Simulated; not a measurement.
# What other settings do to the phonons of (ZnO)1(MgO)3 [0001] superlattice, started as wurtzite, part 2 of 2

Aim: a phonon run on (ZnO)1(MgO)3 [0001] superlattice, started as wurtzite at the usual settings, then tests of other inputs against it.

DFT PBEsol, scalar-relativistic, plane waves, PAW.

So far: Starting point; Zone-centre response.

The structure was built from a prototype and need not be the compound's stable phase.

**2. Zone-centre response (continued)**

Without the LO-TO term. Patterns of degenerate modes are one choice out of their space. Modes at Γ, with each element's share of the kinetic energy:

| mode | frequency (cm⁻¹) | symmetry | Mg % | O % | Zn % |
| --- | --- | --- | --- | --- | --- |
| 1 | 0.0 | acoustic | 36 | 32 | 32 |
| 2 | 0.0 | acoustic | 36 | 32 | 32 |
| 3 | 0.0 | acoustic | 36 | 32 | 32 |
| 4 | 94.7 | E | 26 | 25 | 49 |
| 5 | 94.7 | E | 26 | 25 | 49 |
| 6 | 122.5 | E | 62 | 38 | 0 |
| 7 | 122.5 | E | 62 | 38 | 0 |
| 8 | 166.0 | E | 61 | 36 | 3 |
| 9 | 166.0 | E | 61 | 36 | 3 |
| 10 | 203.8 | A1 | 27 | 23 | 50 |
| 11 | 257.4 | A1 | 64 | 36 | 0 |
| 12 | 377.3 | A1 | 54 | 32 | 14 |
| 13 | 393.8 | E | 0 | 84 | 16 |
| 14 | 393.8 | E | 0 | 84 | 16 |
| 15 | 437.2 | A1 | 54 | 46 | 0 |
| 16 | 511.9 | E | 38 | 62 | 0 |
| 17 | 511.9 | E | 38 | 62 | 0 |
| 18 | 516.3 | E | 38 | 62 | 0 |
| 19 | 516.3 | E | 38 | 62 | 0 |
| 20 | 518.7 | A1 | 2 | 98 | 0 |
| 21 | 535.6 | E | 39 | 61 | 0 |
| 22 | 535.6 | E | 39 | 61 | 0 |
| 23 | 588.5 | A1 | 29 | 68 | 3 |
| 24 | 618.4 | A1 | 35 | 65 | 0 |

Displacements in mode 5 (94.7 cm⁻¹), the largest set to 1:
```
Mg1  0.00 -0.43  0.00
Mg2 -0.01 -0.99  0.00
Mg3 -0.01 -0.54  0.00
O4   0.00 -0.38  0.00
O5  -0.01 -0.97  0.00
O6  -0.01 -0.57  0.00
O7   0.01  0.82  0.00
Zn8  0.01  1.00  0.00
```

Displacements in mode 15 (437.2 cm⁻¹), the largest set to 1:
```
Mg1  0.00  0.00  1.00
Mg2  0.00  0.00  0.02
Mg3  0.00  0.00  0.91
O4   0.00  0.00 -0.82
O5   0.00  0.00 -0.72
O6   0.00  0.00 -0.79
O7   0.00  0.00 -0.76
Zn8  0.00  0.00  0.04
```

Before it was imposed, the acoustic sum rule was missed by 5.2e-5 eV/Å² and the charge sum rule by 0.013 e. Small misses are needed for a sound result but don't prove that mesh and cutoff are converged. The lowest optical mode is real, 94.7 cm⁻¹.

**3. Test: a smaller cell**

The change under test: a smaller cell. A smaller cell should stiffen most modes. Against the base run the input also has a 2×2×1 q mesh, no Raman tensors, a 10×10×4 k mesh and a cap on SCF iterations.

input.yaml reads:

```yaml
crystal:
  lattice:
    - [3.1159408247, 0.0, 0.0]
    - [-1.5579704124, 2.6984839109, 0.0]
    - [0.0, 0.0, 9.670310339]
  atoms:
    - { symbol: Mg, position: [0.6666666667, 0.3333333333, 0.2447733053] }
    - { symbol: Mg, position: [0.3333333333, 0.6666666667, 0.4950016176] }
    - { symbol: Mg, position: [0.6666666667, 0.3333333333, 0.745719949] }
    - { symbol: O, position: [0.3333333333, 0.6666666667, 0.19354961] }
    - { symbol: O, position: [0.6666666667, 0.3333333333, 0.4401215238] }
    - { symbol: O, position: [0.3333333333, 0.6666666667, 0.6902205053] }
    - { symbol: O, position: [0.6666666667, 0.3333333333, 0.9417945904] }
    - { symbol: Zn, position: [0.3333333333, 0.6666666667, -0.0011811017] }
kpoints:
  mp_grid: { grid: [10, 10, 4] }
hamiltonian:
  xc: pbesol
scf:
  occupations: { method: fixed }
  max_iter: 80
output:
  eigenvalues: true
phonons:
  method: dfpt
  dielectric: true
  rigid_motions: translations
  qmesh: [2, 2, 1]
  temperatures: { t_max: 1000, t_step: 50 }
  qpath:
    path:
      - [[0.0, 0.0, 0.0], [0.5, 0.0, 0.0], [0.33333333, 0.33333333, 0.0], [0.0, 0.0, 0.0], [0.0, 0.0, 0.5], [0.5, 0.0, 0.5], [0.33333333, 0.33333333, 0.5], [0.0, 0.0, 0.5]]
      - [[0.5, 0.0, 0.5], [0.5, 0.0, 0.0]]
      - [[0.33333333, 0.33333333, 0.5], [0.33333333, 0.33333333, 0.0]]
    npoints: 10
```

Run with:

```bash
$ dft run input.yaml --threads 8 --pin off --max-ram 14336MiB --backend cpu --events-out ev --progress --plain --runs-dir out
```

Numbers of over 12 decimals in the logs are rounded to 6 here.

What it wrote:

```text
Warning: phonons: the dynamical matrix that this run interpolates holds no multipole term above the dipole-dipole one, and a site of this crystal is no centre of inversion, so its interpolated transverse optical and acoustic branches and sound speeds can stay off near Gamma, and the density of states and the thermodynamics with them. What a run solves at a wave vector of phonons.qpoints, Gamma apart, where the deck admits one, is free of this, and under fd what a larger phonons.supercell samples
[...]
Crystal: 8 atoms, lattice volume = 81.311 Å³
Basis set: ecut = 420 eV, 1593 PW (Γ), exchange–correlation on 48×48×144 points (8 copies of the dense FFT grid, shifted against one another)
Bands: 41, of which v1, the nominal top of the filled ones, is band 33 counted from 1 (32 counted from 0)
Symmetry: 6 space group operations
k-points: 117 of 400 (irreducible under 2 space group operations, time reversal used)
[...]
SCF iter   1: F=—  HF=-11268.123144 eV  |F-HF|=—  |Δ(HF+E_count)|=         —  Δρ=1.57e-2  dr2=1.71e-1  ethr=1.77e-3  ⟨swp⟩=4.7  Hψ=17196  notcnv=0  defer=644
[...]
SCF iter  11: F=-11268.071943 eV  HF=-11268.071943 eV  |F-HF|=2.00e-11  |Δ(HF+E_count)|=  6.37e-11  Δρ=4.06e-7  dr2=9.63e-11  ethr=1.00e-12  ⟨swp⟩=11.0  Hψ=32276  notcnv=0
SCF 1 converged in 11 iterations: F = -11268.071943 eV  dr2 = 9.63e-11
[...]
NSCF: frozen V_eff on 2 k-points
[...]
Bands: 34, of which v1, the nominal top of the filled ones, is band 33 counted from 1 (32 counted from 0)
k-points: 110 of 400 (irreducible under 2 space group operations, time reversal used)
[...]
Eigensolver: Dense (110 Hₖ)
SCF iter   1: F=—  HF=-11267.993791 eV  |F-HF|=—  |Δ(HF+E_count)|=         —  Δρ=5.44e-4  dr2=6.24e-5  ethr=1.00e-1
[...]
SCF iter   4: F=-11267.993795 eV  HF=-11267.993794 eV  |F-HF|=4.33e-8  |Δ(HF+E_count)|=   1.98e-7  Δρ=1.20e-5  dr2=7.01e-8  ethr=2.72e-9
SCF 1 converged in 4 iterations: F = -11267.993795 eV  dr2 = 7.01e-8
[...]
DFPT response loops at q = (0, -0.5, 0) (fractional): preconditioner auto → Resta (q_TF=auto, 2.635 Å⁻¹)  ε∞=4.9 (no band partly filled); β = 1.00, the filter's whole step (`scf.mixing.beta` (0.50) is not read by the response loops at its default; to damp them type it under 1.00, their step now; it binds the ground state too); Broyden in place of MSR1
SCF converged after 11 iterations
Free energy (F): -11268.071943 eV
[...]
Internal energy: -11268.071943 eV  (E = F + TS)
E sigma→0 (E₀):  -11268.071943 eV
Fermi energy:    7.932611 eV
[...]
--- Band table (eV; the first three rows and the last of 117) ---
  k-point 0: bands = [... 29 lower, 6.3931, 7.4071, 7.9325, 7.9325, 10.4579, 13.0653, 13.5675, 15.9428, ... 4 higher]
  k-point 1: bands = [... 29 lower, 6.4031, 7.2542, 7.9326, 7.9326, 10.7007, 12.4609, 14.1642, 15.6892, ... 4 higher]
  k-point 2: bands = [... 29 lower, 6.4111, 7.0871, 7.9325, 7.9325, 11.0438, 11.9725, 14.6736, 15.3156, ... 4 higher]
  k-point 116: bands = [... 29 lower, 6.0294, 6.1372, 6.3940, 6.8158, 15.0161, 15.2380, 15.3873, 15.7415, ... 4 higher]
[...]
ASR residual: 2.496e-4 → 0.000e0 eV/Å²; symmetrization residual: 2.917e-5 eV/Å²
[...]
ε∞ (high-frequency dielectric tensor):
        3.290509     0.000000    -0.000000
        0.000000     3.290509    -0.000000
       -0.000000    -0.000000     3.291074
  ε⁰ (static dielectric tensor: ions relaxed, cell fixed):
        5.341095     0.000000    -0.000000
        0.000000     5.341095    -0.000000
       -0.000000    -0.000000     6.087192
  ε⁰ − ε∞ (ionic part):
        2.050586    -0.000000    -0.000000
       -0.000000     2.050586     0.000000
       -0.000000     0.000000     2.796118
[...]
Born effective charges Z* (e; rows j = field, columns β = displacement):
    site 0:
         1.75743    0.00000   -0.00000
         0.00000    1.75743   -0.00000
        -0.00000   -0.00000    1.84018
    site 1:
         1.75589    0.00000   -0.00000
         0.00000    1.75589   -0.00000
        -0.00000   -0.00000    2.00269
    site 2:
         1.75681    0.00000   -0.00000
        -0.00000    1.75681   -0.00000
        -0.00000   -0.00000    2.02062
    site 3:
        -1.65649    0.00000    0.00000
        -0.00000   -1.65649    0.00000
         0.00000    0.00000   -1.96581
    site 4:
        -1.75922   -0.00000    0.00000
         0.00000   -1.75922    0.00000
         0.00000    0.00000   -1.99797
    site 5:
        -1.76057   -0.00000    0.00000
         0.00000   -1.76057    0.00000
         0.00000    0.00000   -1.98942
    site 6:
        -2.09271   -0.00000   -0.00000
        -0.00000   -2.09271    0.00000
        -0.00000    0.00000   -1.60756
    site 7:
         1.99886    0.00000   -0.00000
         0.00000    1.99886   -0.00000
        -0.00000   -0.00000    1.69727
  Z* charge neutrality: 1.235e-2 e pre-enforcement
  solved inside a basis spanned on kpoints, on 10×10×4 k-points, its susceptibility summed on 14×14×4: ε∞ is read to err by 1.2e-2, Z* by 1.6e-2 e (field_mesh: kpoints solves on kpoints); Z* is corrected for what the basis lacks
  optical modes at Γ without the LO–TO term, one row a degenerate level:
      ω (cm⁻¹)  modes    IR ((D/Å)²/amu)
         75.33      2             0.0015
        105.15      2             0.0003
        148.84      2             0.0007
        237.70      1             0.0269
        302.38      1             0.0439
        436.39      1             0.8472
        531.43      2            17.7779
        552.80      1            29.5047
        636.47      1             0.0260
        656.53      2            24.3582
        662.73      2             6.4389
        683.27      2            10.2272
        696.95      1             2.1931
        729.61      1             0.0343
  optical modes at Γ + LO–TO along q̂ = [1.0000, 0.0000, 0.0000]:
      ω (cm⁻¹)  modes    IR ((D/Å)²/amu)
         75.33      1             0.0007
         75.35      1             0.0003
        105.15      1             0.0002
        105.15      1             0.0001
        148.84      1             0.0003
        148.84      1             0.0001
        237.70      1             0.0269
        302.38      1             0.0439
        436.39      1             0.8472
        531.43      1             8.8890
        552.80      1            29.5047
        559.74      1             1.4825
        636.47      1             0.0260
        656.53      1            12.1791
        661.29      1             0.0130
        662.73      1             3.2194
        676.51      1             0.1798
        683.27      1             5.1136
        696.95      1             2.1931
        729.61      1             0.0343
        803.49      1            27.7266
  optical modes at Γ + LO–TO along q̂ = [0.0000, 1.0000, 0.0000]:
      ω (cm⁻¹)  modes    IR ((D/Å)²/amu)
         75.33      1             0.0007
         75.35      1             0.0003
        105.15      1             0.0002
        105.15      1             0.0001
        148.84      1             0.0003
        148.84      1             0.0001
        237.70      1             0.0269
        302.38      1             0.0439
        436.39      1             0.8472
        531.43      1             8.8890
        552.80      1            29.5047
        559.74      1             1.4825
        636.47      1             0.0260
        656.53      1            12.1791
        661.29      1             0.0130
        662.73      1             3.2194
        676.51      1             0.1798
        683.27      1             5.1136
        696.95      1             2.1931
        729.61      1             0.0343
        803.49      1            27.7266
  optical modes at Γ + LO–TO along q̂ = [0.0000, 0.0000, 1.0000]:
      ω (cm⁻¹)  modes    IR ((D/Å)²/amu)
         75.33      2             0.0015
        105.15      2             0.0003
        148.84      2             0.0007
        237.92      1             0.0064
        302.64      1             0.0090
        438.85      1             0.0850
        531.43      2            17.7779
        636.33      1             0.0185
        656.53      2            24.3582
        662.73      2             6.4389
        675.36      1             4.1130
        683.27      2            10.2272
        729.19      1             0.1718
        770.74      1            28.2724
--- Phonons (arbitrary-q DFPT): 2 irreducible q on the 2×2×1 mesh ---
  q = [0.0000, 0.0000, 0.0000] (star 1, of the zone-centre solve; hermiticity 1.42e-6, symmetrization 8.28e-7): -0.00 0.00 0.00 75.33 75.33 105.15 105.15 148.84 148.84 237.70 302.38 436.39 531.43 531.43 552.80 636.47 656.53 656.53 662.73 662.73 683.27 683.27 696.95 729.61
  q = [0.0000, -0.5000, 0.0000] (star 3, 24 solved perturbations on 117 of 400 k-point pairs; hermiticity 2.31e-7, symmetrization 9.66e-11): 60.69 90.27 108.70 135.07 182.52 199.01 229.89 272.93 330.05 452.91 514.68 524.23 577.61 578.83 602.09 624.43 627.93 649.54 657.90 664.06 665.54 675.52 675.70 696.75
  sum rule: each row above includes the acoustic sum rule's correction from the zone centre's row sums; it moved no ω² by more than (2.06 cm⁻¹)²
  mesh force constants: q→R imaginary residual 1.60e-17; ASR residual 2.496e-4 → 0.000e0 eV/Å²; symmetrization residual 1.421e-14 eV/Å²
  interpolated dispersion: 94 rows × 24 modes
  density of states and harmonic sums: on the 24×24×7 q-mesh, interpolated from the force constants of a 2×2×1 supercell (with the dipole–dipole term)
  largest difference from the sums on the solved wave vectors: F 7.39e-2 eV, S 1.39e-4 and C_V 6.38e-5 eV/K
  zero-point energy: 0.657802 eV/cell   skipped modes (ω ≤ 0): 3   left out of the sums: 3.10e-5 of the cell's modes: C_V's classical limit lies that fraction below 3 k_B per atom; for a crystal, a wire or a layer, F and S can be off by more, and a phonons.interpolated_qmesh denser along its periods is the remedy for the sampling
```

Run time: 7.8 min. Hardware: 8 threads of Arm Neoverse N1, shared host; peak memory 1.9 GiB; 59 min of CPU time.

The run finished. A setting was moved off its sound value on purpose, so it serves as a test and not as the result.

The fault put into the input: a cell 5 % too short on each side.

**4. Outcome**

```yaml
highest_optical_mode_at_the_zone_centre_no_lo_to_term_base: 618 cm⁻¹
lowest_optical_zone_centre_mode_base: 94.7 cm⁻¹
```

In words: With a smaller cell the modes at Γ move by up to 147.7 cm⁻¹, and the result is not to be trusted. The starting cell was built on a prototype and not taken from a measurement, so the phase need not exist. These are harmonic frequencies at zero temperature: anharmonic shifts, linewidths and thermal expansion are left out.

[Logs are printed without paths, hosts, clocks, repeated set-up lines and the standing remarks that a program may print on its own settings, such as how far it seeks lower states.]

[Hosts, paths, dates, database ids (printed as entryN), source tags and the programs' standing remarks are cut or masked in the printed files.]
